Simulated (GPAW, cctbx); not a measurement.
# SiNi3: what bonding does to one electron reflection, worked out

SiNi3, Pm-3m (no. 221), a = 3.5178 Å, b = 3.5178 Å, c = 3.5178 Å, α = 90.00°, β = 90.00°, γ = 90.00°.

```
atom  mult.  x    y    z
 Ni1      3  0  1/2  1/2
 Si1      1  0    0    0
```

The structure was built from the Cu3Au structure type, with a starting volume within about 10 % of a database entry's, and then relaxed; it need not be the stable form.

A DFT run (GPAW, PBE, 450 eV, 7×7×7 k-points, Fermi–Dirac width 0.1 eV, spin-polarised) gives the static X-ray structure factor of 010 as 13.453 e for the conventional cell; superposed free atoms give 13.259 e. **Problem.** Find the Fourier component V of the crystal potential and the two-beam extinction distance at 120 kV in both cases.

## 1. Geometry

The cell volume is Ω = 43.53 Å³ and d(010) = 3.5178 Å, so g = 1/d = 0.2843 Å⁻¹.

## 2. The nuclei

Electrons feel nuclei as well as electrons, so the nuclear charges are summed with the same phases.

Phase sums Σ exp(2πi h·x), turned so that the total is real and positive: Ni +1.000, Si -1.000. Then F_Z = 28 × (+1.000) + 14 × (-1.000) = 14.00 e. The electron term has the same sign for this reflection.

## 3. Mott–Bethe

Poisson's equation, term by term, gives V = (e/4πε₀)(F_Z − F)/(πΩg²), with e/4πε₀ = 14.3996 V Å.

The prefactor is 14.3996 × 3.5178²/(π × 43.53) = 1.30298 V per electron. Free atoms: (14.00 − 13.259) × 1.30298 = 0.966 V. Crystal: (14.00 − 13.453) × 1.30298 = 0.713 V. F changes by +1.46 % and V by -26.2 %: the same 0.19 e is measured against F_Z − F = 0.7 e in place of F = 13.3 e.

## 4. Extinction distance

In the two-beam case ξ = 1/(λU) with U = 2γm₀eV/h², that is ξ = 150.41 V Å²/(γλV).

At 120 kV, λ = 0.03349 Å and γ = 1.2348. Free atoms: ξ = 3767 Å. Crystal: ξ = 5103 Å. The thickness fringes go as sin²(πt/ξ), so the two patterns slip by a quarter of a period when t|1/ξ₁ − 1/ξ₀| = 1/4, at t ≈ 360 nm. Thermal motion, absorption and many-beam coupling, left out here, change a real pattern.

## 5. Answer

V(010) is 0.71 V against 0.97 V, and ξ is 5103 against 3767 Å. Limits: static atoms, two beams.

Wall times of the underlying runs (SiNi3), on shared hosts:

| program | run | level | atoms | k-mesh | cutoff | hardware | wall time |
| --- | --- | --- | --- | --- | --- | --- | --- |
| GPAW | relaxation | PBE, spin-polarised | 4 | 6×6×6 | 570 eV | 4 MPI ranks of Intel Xeon Platinum 8488C (Sapphire Rapids) | 31 s |
| GPAW | SCF and density | PBE, spin-polarised | 4 | 7×7×7 | 450 eV | 4 MPI ranks of Arm Neoverse N1 | 30 s |
| cctbx | structure factors | – | – | – | – | 1 thread of Arm Neoverse N1 | 0.46 s |

Each time is that of one step. Some steps read the files of earlier runs, which need not all be listed here.

[Outputs are excerpts: Python notices, other lines and further rows are left out; steps that failed or that the build refused (PBEsol, TPSS) are not shown.]

[Logs are printed without paths, hosts, clocks, repeated set-up lines and the standing remarks that a program may print on its own settings, such as how far it seeks lower states.]
